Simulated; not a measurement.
# GaN/AlN: short-period superlattices, part 2 of 6

How do the layer thicknesses change the gap of GaN/AlN? The crystals are GaN wurtzite(0001) and AlN wurtzite(0001), on a common net of side 3.175 Å (-1.4 % and +1.4 % against typed lattice constants near PBE's). Layer spacings come from each crystal relaxed along the normal on that net, and the joins take bond lengths estimated from both crystals. The stacks are then relaxed. The first steps treat the bulk crystals alone. PBEsol has lattice constants of its own, so the true strain differs.

PBEsol DFT, plane waves, PAW files (the session's first sound run).

So far, gap on the k-mesh (eV): step 3 (the bulk crystal and its band edges, strain -0.014, crystal …) 1.89.

## (4) Relaxing along the normal, strain 0.0144, crystal AlN wurtzite(0001)

System of this step: AlN. The structure is hexagonal, space group P6_3mc (No. 186). Conventional cell: a = 3.175 Å, b = 3.175 Å, c = 4.969 Å, α = 90.00°, β = 90.00°, γ = 120.00°. Nearest to Al lie 4 N at 1.90 to 1.92 Å. N has 4 Al at 1.90 to 1.92 Å nearest. Farther neighbours and most contacts between anions are not listed.

The crystal is held to the common net and relaxed along the normal.

The input, input.yaml:

```yaml
crystal:
  lattice:
    - [3.175, 0.0, 0.0]
    - [-1.5875, 2.749630657, 0.0]
    - [0.0, 0.0, 4.9694792332]
  atoms:
    - { symbol: Al, position: [0.3333333333, 0.6666666667, 0.0] }
    - { symbol: "N", position: [0.3333333333, 0.6666666667, 0.382] }
    - { symbol: Al, position: [0.6666666667, 0.3333333333, 0.5] }
    - { symbol: "N", position: [0.6666666667, 0.3333333333, 0.882] }
kpoints:
  mp_grid: { grid: [8, 8, 6] }
scf:
  occupations: { method: fixed }
  max_iter: 120
hamiltonian:
  xc: pbesol
output: {}
relax:
  f_tol: 0.01
  max_steps: 40
  cell: { fix: [a, b, angles] }
```

Command:

```sh
dft run input.yaml --threads 4 --pin off --max-ram 10240MiB --backend cpu --events-out ev --progress --plain --runs-dir out
```

Numbers of over 12 decimals in the logs are rounded to 6 here.

The log of the run:

```text
[...]
Crystal: 4 atoms, lattice volume = 43.384 Å³
Basis set: ecut = 420 eV, 857 PW (Γ), exchange–correlation on 48×48×72 points (8 copies of the dense FFT grid, shifted against one another)
Bands: 12, of which v1, the nominal top of the filled ones, is band 8 counted from 1 (7 counted from 0)
Symmetry: 12 space group operations
[...]
k-points: 40 of 384 (time reversal used)
[...]
SCF iter   1: F=—  HF=-1811.879310 eV  |F-HF|=—  |Δ(HF+E_count)|=         —  Δρ=1.02e-2  dr2=4.86e-2  ethr=1.77e-3  ⟨swp⟩=4.9  Hψ=2656  notcnv=0  defer=66
[...]
SCF iter   6: F=-1811.865370 eV  HF=-1811.865370 eV  |F-HF|=6.68e-11  |Δ(HF+E_count)|=   7.56e-9  Δρ=7.14e-7  dr2=6.78e-11  ethr=9.43e-11  ⟨swp⟩=1.3  Hψ=1448  notcnv=0
SCF 1 converged in 6 iterations: F = -1811.865370 eV  dr2 = 6.78e-11
[...]
relax step   1: F+E_penalty+E_count = -1811.86536978 eV  Δ(F+E_penalty+E_count) = +0.000e0 eV  max|allowed force component| = 2.235e-1 eV/Å  Δτ_max = 0.0000 Å  P = -6.835 GPa  Ω = 43.384 Å³  fix = [a, b, alpha, beta, gamma]  reactions: a -9.643, b -9.643 GPa  (6 SCF iters, dr2 threshold 1.00e-7 eV, accepted)
Crystal: 4 atoms, lattice volume = 43.151 Å³
[...]
SCF iter   5: F=-1811.870996 eV  HF=-1811.870996 eV  |F-HF|=2.94e-9  |Δ(HF+E_count)|=   2.70e-8  Δρ=5.07e-6  dr2=4.80e-9  ethr=2.50e-9  ⟨swp⟩=3.2  Hψ=1251  notcnv=0
SCF 2 converged in 5 iterations: F = -1811.870996 eV  dr2 = 4.80e-9
[...]
relax step   2: F+E_penalty+E_count = -1811.87099574 eV  Δ(F+E_penalty+E_count) = -5.626e-3 eV  max|allowed force component| = 1.672e-1 eV/Å  Δτ_max = 0.0052 Å  P = -5.977 GPa  Ω = 43.151 Å³  energy of the carried Pulay correction = +7.288e-4 eV  fix = [a, b, alpha, beta, gamma]  reactions: a -9.009, b -9.009 GPa  (5 SCF iters, dr2 threshold 4.00e-7 eV, accepted)
Crystal: 4 atoms, lattice volume = 43.042 Å³
[...]
SCF iter   5: F=-1811.874050 eV  HF=-1811.874050 eV  |F-HF|=7.36e-9  |Δ(HF+E_count)|=   8.87e-9  Δρ=1.00e-5  dr2=2.00e-8  ethr=2.50e-9  ⟨swp⟩=4.0  Hψ=1507  notcnv=0
SCF 3 converged in 5 iterations: F = -1811.874050 eV  dr2 = 2.00e-8
relax step   3: F+E_penalty+E_count = -1811.87404998 eV  Δ(F+E_penalty+E_count) = -3.054e-3 eV  max|allowed force component| = 5.044e-2 eV/Å  Δτ_max = 0.0108 Å  P = -5.749 GPa  Ω = 43.042 Å³  energy of the carried Pulay correction = +1.070e-3 eV  fix = [a, b, alpha, beta, gamma]  reactions: a -8.158, b -8.158 GPa  (5 SCF iters, dr2 threshold 4.00e-7 eV, accepted)
[...]
relax step   4: F+E_penalty+E_count = -1811.87459258 eV  Δ(F+E_penalty+E_count) = -5.426e-4 eV  max|allowed force component| = 5.321e-4 eV/Å  Δτ_max = 0.0014 Å  P = -5.455 GPa  Ω = 42.977 Å³  energy of the carried Pulay correction = +1.273e-3 eV  fix = [a, b, alpha, beta, gamma]  reactions: a -8.157, b -8.157 GPa  (4 SCF iters, dr2 threshold 4.00e-7 eV, accepted)
[...]
relax step   5: F+E_penalty+E_count = -1811.87461408 eV  Δ(F+E_penalty+E_count) = -2.150e-5 eV  max|allowed force component| = 1.816e-4 eV/Å  Δτ_max = 0.0001 Å  P = -5.430 GPa  Ω = 42.971 Å³  energy of the carried Pulay correction = +1.294e-3 eV  fix = [a, b, alpha, beta, gamma]  reactions: a -8.143, b -8.143 GPa  (4 SCF iters, dr2 threshold 6.80e-9 eV, accepted)
[...]
relax step   6: F+E_penalty+E_count = -1811.87339587 eV  Δ(F+E_penalty+E_count) = +1.218e-3 eV  max|allowed force component| = 1.536e-4 eV/Å  Δτ_max = 0.0000 Å  P = -5.479 GPa  Ω = 42.971 Å³  fix = [a, b, alpha, beta, gamma]  reactions: a -8.173, b -8.173 GPa  stress off target by 9.01e-2 GPa on what of the cell is left free  SCF on the basis re-selected at this cell (its energy is not comparable with the rows above)  (5 SCF iters)
[...]
relax step   7: F+E_penalty+E_count = -1811.87343923 eV  Δ(F+E_penalty+E_count) = -4.337e-5 eV  max|allowed force component| = 1.359e-4 eV/Å  Δτ_max = 0.0002 Å  P = -5.430 GPa  Ω = 42.958 Å³  energy of the carried Pulay correction = +3.988e-5 eV  fix = [a, b, alpha, beta, gamma]  reactions: a -8.146, b -8.146 GPa  (4 SCF iters, dr2 threshold 2.03e-8 eV, accepted)
[...]
SCF iter   5: F=-1811.873360 eV  HF=-1811.873360 eV  |F-HF|=2.27e-13  |Δ(HF+E_count)|=  7.05e-12  Δρ=4.90e-8  dr2=2.58e-13  ethr=1.00e-12  ⟨swp⟩=2.9  Hψ=1751  notcnv=0
SCF 8 converged in 5 iterations: F = -1811.873360 eV  dr2 = 2.58e-13
relax step   8: F+E_penalty+E_count = -1811.87336002 eV  Δ(F+E_penalty+E_count) = +7.922e-5 eV  max|allowed force component| = 7.449e-5 eV/Å  Δτ_max = 0.0000 Å  P = -5.431 GPa  Ω = 42.958 Å³  fix = [a, b, alpha, beta, gamma]  reactions: a -8.146, b -8.146 GPa  stress off target by 1.88e-3 GPa on what of the cell is left free  SCF on the basis re-selected at this cell (its energy is not comparable with the rows above)  (5 SCF iters)
[...]
SCF converged after 5 iterations
Free energy (F): -1811.873360 eV
[...]
Internal energy: -1811.873360 eV  (E = F + TS)
E sigma→0 (E₀):  -1811.873360 eV
Fermi energy:    6.953309 eV
[...]
--- Forces (eV/Å), atoms counted from 1 ---
  atom   1  Al     0.00000000    -0.00000000    -0.00007468
  atom   2  N     -0.00000000     0.00000000     0.00007431
  atom   3  Al     0.00000000     0.00000000    -0.00007468
  atom   4  N      0.00000000    -0.00000000     0.00007431
  max |Σ_I F_I| component: 7.50e-7 eV/Å
--- Stress (GPa, compression-positive) ---
       -8.145813       0.000000       0.000000
        0.000000      -8.145813       0.000000
        0.000000       0.000000      -0.001877
  P = ⅓ Tr σ = -5.4312 GPa (-54.312 kbar)
--- Relaxed structure (6 steps of the walk, 6 accepted, 2 SCFs on fresh bases) ---
[...]
cell:  # Å, volume = 42.9581 Å³
    - [3.175000, 0, 0.0]
    - [-1.587500, 2.749631, 0.0]
    - [0.0, 0.0, 4.920707]
  atoms:
    - { symbol: Al, position: [0.333333, 0.666667, -0.00299565] }
    - { symbol: N, position: [0.333333, 0.666667, 0.384996] }
    - { symbol: Al, position: [0.666667, 0.333333, 0.497004] }
    - { symbol: N, position: [0.666667, 0.333333, 0.884996] }
```

The job ended after 3.9 s (4 threads of Arm Neoverse V1, shared host; peak memory 0.33 GiB; 13 s of CPU time).

Relaxation path:

```
step  energy less that of the first step (eV)  largest force component (eV/Å)  pressure (GPa)  volume (Å³)
   1                                   0.0000                          0.2235           -6.83        43.38
   2                                  -0.0056                          0.1672           -5.98        43.15
   3                                  -0.0087                          0.0504           -5.75        43.04
   4                                  -0.0092                          0.0005           -5.46        42.98
   5                                  -0.0092                          0.0002           -5.43        42.97
  6*                                  -0.0080                          0.0002           -5.48        42.97
   7                                  -0.0081                          0.0001           -5.43        42.96
  8*                                  -0.0080                          0.0001           -5.43        42.96
```

Relaxation steps marked * repeat the geometry before them on a plane-wave basis chosen anew for their cell, so energy and pressure can jump there.

Forces are held to the 12 operations that the run works with; a distortion that breaks them can't arise in this run.

```
conventional cell, symmetrised  before  after  change
                         a (Å)   3.175  3.175  -0.0 %
                         b (Å)   3.175  3.175  -0.0 %
                         c (Å)   4.969  4.921  -1.0 %
              volume (Å³/atom)   10.85  10.74  -1.0 %
```

The atoms that moved most (Å, as changes of fractional coordinates times the final cell):

```
atom     dx     dy      dz  length
 Al1  0.000  0.000  -0.015   0.015
  N2  0.000  0.000   0.015   0.015
  N4  0.000  0.000   0.015   0.015
 Al3  0.000  0.000  -0.015   0.015
```

Final coordinates:

```xyz
4
Lattice="3.1750 0.0000 0.0000 -1.5875 2.7496 0.0000 0.0000 0.0000 4.9207" Properties=species:S:1:pos:R:3 pbc="T T T"
Al    0.0000    1.8331   -0.0147
N     0.0000    1.8331    1.8945
Al    1.5875    0.9165    2.4456
N     1.5875    0.9165    4.3548
```

This step gave:

* free energy: -1811.8734 eV
* Fermi energy: 6.953 eV
* pressure: -5.431 GPa

The relaxation ends with a largest force component of 7.4e-5 eV/Å.

## (5) The bulk crystal and its band edges, strain 0.0144, crystal AlN wurtzite(0001)

The band edges of the next crystal.

The input, input.yaml:

```yaml
crystal:
  lattice:
    - [3.175, 0.0, 0.0]
    - [-1.5875, 2.749630657, 0.0]
    - [0.0, 0.0, 4.9207065885]
  atoms:
    - { symbol: Al, position: [0.3333333333, 0.6666666667, -0.002995648] }
    - { symbol: "N", position: [0.3333333333, 0.6666666667, 0.384995648] }
    - { symbol: Al, position: [0.6666666667, 0.3333333333, 0.497004352] }
    - { symbol: "N", position: [0.6666666667, 0.3333333333, 0.884995648] }
kpoints:
  mp_grid: { grid: [12, 12, 6] }
  band_path: { path: [VBM, CBM], npoints: 24 }
scf:
  occupations: { method: fixed }
  max_iter: 120
hamiltonian:
  xc: pbesol
output:
  eigenvalues: true
checkpoint:
  write: AlN.run
  compress: false
  write_wavefunctions: false
```

The log of the run:

```text
[...]
Crystal: 4 atoms, lattice volume = 42.958 Å³
Basis set: ecut = 420 eV, 857 PW (Γ)
Bands: 12, of which v1, the nominal top of the filled ones, is band 8 counted from 1 (7 counted from 0)
Symmetry: 12 space group operations
[...]
k-points: 76 of 864 (time reversal used)
[...]
SCF iter   1: F=—  HF=-1811.887198 eV  |F-HF|=—  |Δ(HF+E_count)|=         —  Δρ=1.02e-2  dr2=4.77e-2  ethr=1.77e-3  ⟨swp⟩=4.9  Hψ=5060  notcnv=0  defer=131
[...]
SCF iter   6: F=-1811.873641 eV  HF=-1811.873641 eV  |F-HF|=6.16e-11  |Δ(HF+E_count)|=   7.01e-9  Δρ=6.85e-7  dr2=6.48e-11  ethr=8.10e-11  ⟨swp⟩=3.4  Hψ=4794  notcnv=0
SCF 1 converged in 6 iterations: F = -1811.873641 eV  dr2 = 6.48e-11
[...]
SCF converged after 6 iterations
Free energy (F): -1811.873641 eV
[...]
Internal energy: -1811.873641 eV  (E = F + TS)
E sigma→0 (E₀):  -1811.873641 eV
Fermi energy:    6.953273 eV
[...]
--- Band table (eV; the first three rows and the last of 76) ---
  k-point 0: bands = [... 4 lower, 5.7450, 6.4861, 6.4861, 6.9533, 10.6501, 12.8103, 17.2649, 17.2944]
  k-point 1: bands = [... 4 lower, 5.7920, 6.3362, 6.4338, 6.4338, 11.1532, 12.8997, 17.0707, 17.2579]
  k-point 2: bands = [... 4 lower, 5.9217, 5.9217, 6.2922, 6.2922, 12.0831, 13.0328, 16.7485, 17.3057]
  k-point 75: bands = [... 4 lower, 2.9546, 2.9546, 6.1210, 6.1210, 14.1145, 14.1145, 14.4360, 14.4360]
```

Elapsed: 1.9 s, on 4 threads; peak memory 0.33 GiB; 6.8 s of CPU time.

Numbers from this step:

| Item | Value |
| --- | --- |
| free energy | -1811.8736 eV |
| gap on the k-mesh | 3.697 eV |
| gap on path | 3.697 eV, by band count; negative where bands overlap |

Levels at VBM (eV): -6.00, -1.21, -1.21, -0.47, -0.47, 0.00, 3.70, 5.86.

The searched edges give 3.70 eV, as on the mesh.

(Part 2 of 6 ends here.)

[Logs are printed without paths, hosts, clocks, repeated set-up lines and the standing remarks that a program may print on its own settings, such as how far it seeks lower states.]

[Hosts, paths, dates, database ids (printed as entryN), source tags and the programs' standing remarks are cut or masked in the printed files.]
